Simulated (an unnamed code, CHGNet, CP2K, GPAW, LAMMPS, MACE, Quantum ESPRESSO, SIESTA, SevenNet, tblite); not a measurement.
# Glassy 69SiO2-19Al2O3-6SrO-6Li2O (mol %) (106 atoms) in CP2K, part 3 of 3

How do the settings of CP2K change the result for glassy 69SiO2-19Al2O3-6SrO-6Li2O (mol %) (106 atoms)? A plane-wave run serves as the yardstick.

Program: CP2K 2026.2; the method stands at each step. Banners, paths, timers and routine set-up lines are dropped from the logs unmarked, and long logs keep their key lines alone; longer cuts are marked.

So far. Step 6 (PBE, SZV-MOLOPT-SR, 800/50 Ry, OT DIIS): Against the first run (7.2 %), the force difference from the reference is 76 %, with 418 basis functions against 1352: the smaller basis costs accuracy. Step 7 (PBE, DZVP-MOLOPT-SR, 1120/50 Ry, OT DIIS): Against the first run (7.2 %), the force difference from the reference is 7.2 %: the change moves forces by 5.2 meV/Å r.m.s., so most of the difference comes from elsewhere.

### Step 8. PBE, DZVP-MOLOPT-SR, 280/50 Ry, OT DIIS

Method: Kohn-Sham DFT, PBE, GTH-PBE pseudopotentials, Gaussian and plane waves, DZVP-MOLOPT-SR-GTH, orbital transformation.

Contents of input.inp:

```
&GLOBAL
  PROJECT cell
  RUN_TYPE ENERGY_FORCE
  PRINT_LEVEL LOW
&END GLOBAL
&FORCE_EVAL
  METHOD QS
  STRESS_TENSOR ANALYTICAL
  &DFT
    BASIS_SET_FILE_NAME BASIS_MOLOPT
    POTENTIAL_FILE_NAME GTH_POTENTIALS
    &MGRID
      CUTOFF 280
      REL_CUTOFF 50
    &END MGRID
    &QS
      EPS_DEFAULT 1.0E-12
    &END QS
    &SCF
      SCF_GUESS ATOMIC
      EPS_SCF 1.0E-06
      MAX_SCF 30
      &OT
        MINIMIZER DIIS
        PRECONDITIONER FULL_ALL
        ENERGY_GAP 0.001
      &END OT
      &OUTER_SCF
        EPS_SCF 1.0E-06
        MAX_SCF 8
      &END OUTER_SCF
      &PRINT
        &RESTART OFF
        &END RESTART
      &END PRINT
    &END SCF
    &XC
      &XC_FUNCTIONAL PBE
      &END XC_FUNCTIONAL
    &END XC
    &PRINT
      &MULLIKEN ON
      &END MULLIKEN
      &HIRSHFELD ON
        SHAPE_FUNCTION DENSITY
      &END HIRSHFELD
      &MO_CUBES
        NHOMO 1
        NLUMO 4
        WRITE_CUBE F
      &END MO_CUBES
    &END PRINT
  &END DFT
  &SUBSYS
    &CELL
      A 10.59320 0.00000 0.00000
      B 0.00000 10.59320 0.00000
      C 0.00000 0.00000 10.59320
    &END CELL
    &COORD
      SCALED
[... 106 atom lines left out: the same atoms as in the first run ...]
    &END COORD
    &KIND Si
      BASIS_SET DZVP-MOLOPT-SR-GTH-q4
      POTENTIAL GTH-PBE-q4
    &END KIND
    &KIND Al
      BASIS_SET DZVP-MOLOPT-SR-GTH-q3
      POTENTIAL GTH-PBE-q3
    &END KIND
    &KIND Sr
      BASIS_SET DZVP-MOLOPT-SR-GTH-q10
      POTENTIAL GTH-PBE-q10
    &END KIND
    &KIND Li
      BASIS_SET DZVP-MOLOPT-SR-GTH-q3
      POTENTIAL GTH-PBE-q3
    &END KIND
    &KIND O
      BASIS_SET DZVP-MOLOPT-SR-GTH-q6
      POTENTIAL GTH-PBE-q6
    &END KIND
  &END SUBSYS
  &PRINT
    &FORCES ON
    &END FORCES
    &STRESS_TENSOR ON
    &END STRESS_TENSOR
  &END PRINT
&END FORCE_EVAL
```

On the command line:

```bash
OMP_NUM_THREADS=2 cp2k.psmp -i input.inp > output.txt
```

Numbers of over 12 decimals in the logs are rounded to 6 here.

Output:

```text
CP2K| version string:                                       CP2K version 2026.2
 CP2K| Input file name                                                 input.inp
 GLOBAL| Basis set file name                                        BASIS_MOLOPT
 GLOBAL| Potential file name                                      GTH_POTENTIALS
 GLOBAL| Run type                                                   ENERGY_FORCE
 GLOBAL| Total number of message passing processes                             1
 GLOBAL| Number of threads for this process                                    2
 TOTAL NUMBERS AND MAXIMUM NUMBERS
  Total number of            - Atomic kinds:                                   5
                             - Atoms:                                        106
[... lines left out ...]
 Number of electrons:                                                        552
[... lines left out ...]
  Step     Update method    Convergence         Total energy    Change
[... lines left out ...]
  Total energy:                                             -1266.343628
[... lines left out ...]
  Step     Update method    Convergence         Total energy    Change
[... lines left out ...]
  *** SCF run converged in     4 steps ***
[... lines left out ...]
  Total energy:                                             -1266.343987
[... lines left out ...]
  outer SCF loop converged in   2 iterations or   34 steps
[... lines left out ...]
  Total Charge                                                            0.000
 !-----------------------------------------------------------------------------!
  Eigenvalues of the occupied subspace spin            1
      -1.49324024     -1.46869393     -1.46566035     -1.44171486
      -1.12675743     -1.07840614     -0.63173457     -0.61670134
      -0.61464184     -0.59925199     -0.59472003     -0.59044937
[...]
0.15264784      0.15361754      0.16743104      0.16916995
 Fermi Energy [eV] :    4.603348
  Using OT eigensolver for additional unoccupied orbitals spin            1
  Lowest Eigenvalues of the unoccupied subspace spin            1
 OT| Eigensolver reached convergence in 267 iterations
       0.28527134      0.32374752      0.33155346      0.33586460
 HOMO - LUMO gap [eV] :    3.159280
 ENERGY| Total FORCE_EVAL ( QS ) energy [hartree]          -1266.343987
 FORCES| Atomic forces [hartree/bohr]
 FORCES|   Atom     x               y               z               |f|
 FORCES|      1  1.27356087E-02  2.43343270E-02 -1.96523196E-02   3.37723092E-02
 FORCES|      2  5.10693727E-02  2.16174824E-02  8.38090423E-03   5.60859691E-02
 FORCES|      3  1.82528915E-02  1.85913990E-02  2.45162085E-02   3.57750281E-02
[...]
FORCES|    105  2.13381146E-02  1.43916168E-03 -1.37005353E-02   2.53986414E-02
 FORCES|    106 -1.13169780E-02 -3.12317650E-02  1.22223508E-02   3.53960873E-02
 FORCES| Sum    -4.56212367E-02 -6.48024333E-03  2.00778514E-02
 FORCES| Total atomic force                                       5.02634152E-02
 STRESS| Analytical stress tensor [bar]
 STRESS|                        x                   y                   z
 STRESS|      x        5.90128880571E+04   2.12941379989E+04   2.14720308503E+04
 STRESS|      y        2.12941379989E+04   9.22199995224E+04  -2.16193273965E+04
 STRESS|      z        2.14720308503E+04  -2.16193273965E+04   6.06559767078E+04
 STRESS| 1/3 Trace                                             7.06296214291E+04
```

Against the reference:

* r.m.s. force component: 1.363 eV/Å
* r.m.s. difference of force components: 155.3 meV/Å
* longest difference of force vectors: 573.6 meV/Å
* force difference over r.m.s. force: 11.32 %
* slope of forces against the reference's: 0.9873
* correlation of force components: 0.9936
* gap (highest filled to lowest empty level): 3.159 eV
* gap difference: -0.1309 eV
* pressure: 7.063 GPa
* pressure difference: -0.0233 GPa
* energy less the same-level run's: -5.36 meV/atom
* r.m.s. force difference from the same-level run: 117.6 meV/Å

This is a coarse setting, run to see what it loses.

Against the first run (7.2 %), the force difference from the reference is 11 %: the grid matters here.

The forces add up to 2.6 eV/Å instead of zero, usually a sign of too coarse a grid.

### Step 9. The ladder

Differences are against the plane-wave reference, forces as r.m.s. over components; share is that over the reference's r.m.s. force, slope the least-squares factor from reference forces to these. Total energies of different programs have different zeros and aren't compared.

```csv
run,"Δ force, r.m.s. (meV/Å)",share (%),slope,Δ pressure (GPa),Δ gap (eV)
reference,-,-,-,-,-
"CP2K PBE, DZVP-MOLOPT-SR, 800/50 Ry, OT DIIS",98.6,7.18,0.992,-0.309,-0.133
"CP2K PBE, SZV-MOLOPT-SR, 800/50 Ry, TRS4 filter 1e-06, SCF 1e-06 (coarse)",1044,76.1,1.356,23.5,-
"CP2K PBE, SZV-MOLOPT-SR, 800/50 Ry, TRS4 filter 1e-03, SCF 1e-04 (coarse)",1055,76.9,1.341,25.1,-
"CP2K PBE, SZV-MOLOPT-SR, 800/50 Ry, TRS4 filter 1e-05, SCF 1e-06 (coarse)",1044,76.1,1.356,23.5,-
"CP2K PBE, SZV-MOLOPT-SR, 800/50 Ry, OT DIIS (coarse)",1037,75.6,1.353,23.4,-0.945
"CP2K PBE, DZVP-MOLOPT-SR, 1120/50 Ry, OT DIIS",98.5,7.18,0.992,-0.309,-0.133
"CP2K PBE, DZVP-MOLOPT-SR, 280/50 Ry, OT DIIS (coarse)",155,11.3,0.987,-0.0233,-0.131
```

Rows marked coarse were listed beforehand as settings not expected to be converged; some can still land near the reference.

Mean charges by element (e), by run and scheme:

```csv
run,scheme,Si,Al,Sr,Li,O
"CP2K PBE, DZVP-MOLOPT-SR, 800/50 Ry, OT DIIS",Mulliken,+0.79,+1.20,+1.27,+0.70,-0.56
"CP2K PBE, DZVP-MOLOPT-SR, 800/50 Ry, OT DIIS",Hirshfeld,+0.53,+0.50,+0.53,+0.21,-0.30
"CP2K PBE, DZVP-MOLOPT-SR, 1120/50 Ry, OT DIIS",Mulliken,+0.79,+1.20,+1.27,+0.70,-0.56
"CP2K PBE, DZVP-MOLOPT-SR, 1120/50 Ry, OT DIIS",Hirshfeld,+0.53,+0.50,+0.53,+0.21,-0.30
```

Within one program, basis, potentials and functional, energies share a zero. Each run against its twin at the usual cutoff or grid and solver:

```csv
run,twin,Δ energy (meV/atom),"Δ force, r.m.s. (meV/Å)"
"CP2K PBE, SZV-MOLOPT-SR, 800/50 Ry, TRS4 filter 1e-06, SCF 1e-06","SZV-MOLOPT-SR, 800/50 Ry, OT DIIS",0.0538,10.3
"CP2K PBE, SZV-MOLOPT-SR, 800/50 Ry, TRS4 filter 1e-03, SCF 1e-04","SZV-MOLOPT-SR, 800/50 Ry, OT DIIS",62.5,90.3
"CP2K PBE, SZV-MOLOPT-SR, 800/50 Ry, TRS4 filter 1e-05, SCF 1e-06","SZV-MOLOPT-SR, 800/50 Ry, OT DIIS",0.0634,10.3
"CP2K PBE, DZVP-MOLOPT-SR, 1120/50 Ry, OT DIIS","DZVP-MOLOPT-SR, 800/50 Ry, OT DIIS",-0.007,5.24
"CP2K PBE, DZVP-MOLOPT-SR, 280/50 Ry, OT DIIS","DZVP-MOLOPT-SR, 800/50 Ry, OT DIIS",-5.36,118
```

Further runs of this program without a result: CP2K GFN1-xTB, OT DIIS (not converged).

### Step 10. Results

- nearest in forces: a tie at 7.2 % of 2 runs: CP2K PBE, DZVP-MOLOPT-SR, 800/50 Ry, OT DIIS; CP2K PBE, DZVP-MOLOPT-SR, 1120/50 Ry, OT DIIS

**Reading.** The PBE runs in local orbitals, coarse settings apart, differ by 7.2 % in each run; basis, grid and potentials can all enter. Runs with settings chosen to be coarse differ by 11 % (CP2K PBE, DZVP-MOLOPT-SR, 280/50 Ry, OT DIIS) to 77 % (CP2K PBE, SZV-MOLOPT-SR, 800/50 Ry, TRS4 filter 1e-03, SCF 1e-04), their programs' other errors included. CP2K PBE, SZV-MOLOPT-SR, 800/50 Ry, TRS4 filter 1e-06, SCF 1e-06 is at 76 %, too far off to be of use; its pressure misses by +23.5 GPa. At the same functional, gaps differ from the reference's 3.29 eV by between -0.94 and -0.13 eV. In pressure, CP2K PBE, SZV-MOLOPT-SR, 800/50 Ry, TRS4 filter 1e-03, SCF 1e-04 misses by +25.1 GPa, at the same functional. Charges hang on scheme and program or settings: among these rows the mean for Sr runs from +0.53 to +1.27 e. With TRS4, tightening the sparsity filter from 1e-03 to 1e-06, and the SCF threshold with it, takes the force difference from the cubic solver from 90 to 10 meV/Å. The reference's pressure holds the uncorrected Pulay stress of its 60 Ry basis, so small pressure differences, and their order, may be the reference's own error. The quench rate of 50 K/ps is many orders above laboratory rates, so the cell is likely richer in defects and strain than a real sample. The network of bonds at the start is that of the classical potential that made the cell, and needn't be the one that DFT or experiment would give. The reference's stress is far from hydrostatic: its diagonal is 6.0, 9.2, 6.0 GPa, compression counted positive. The electronic-structure runs sample only Γ, in a cell whose shortest periodic width is 11 Å.

[Also dropped from logs without a mark: logging warnings of Python, and SIESTA's first energy breakdown and zero terms.]

[Logs are printed without paths, hosts, clocks, repeated set-up lines and the standing remarks that a program may print on its own settings, such as how far it seeks lower states.]

[Hosts, paths, dates, database ids (printed as entryN), source tags and the programs' standing remarks are cut or masked in the printed files.]

[This study's Quantum ESPRESSO runs used version 7.5.]
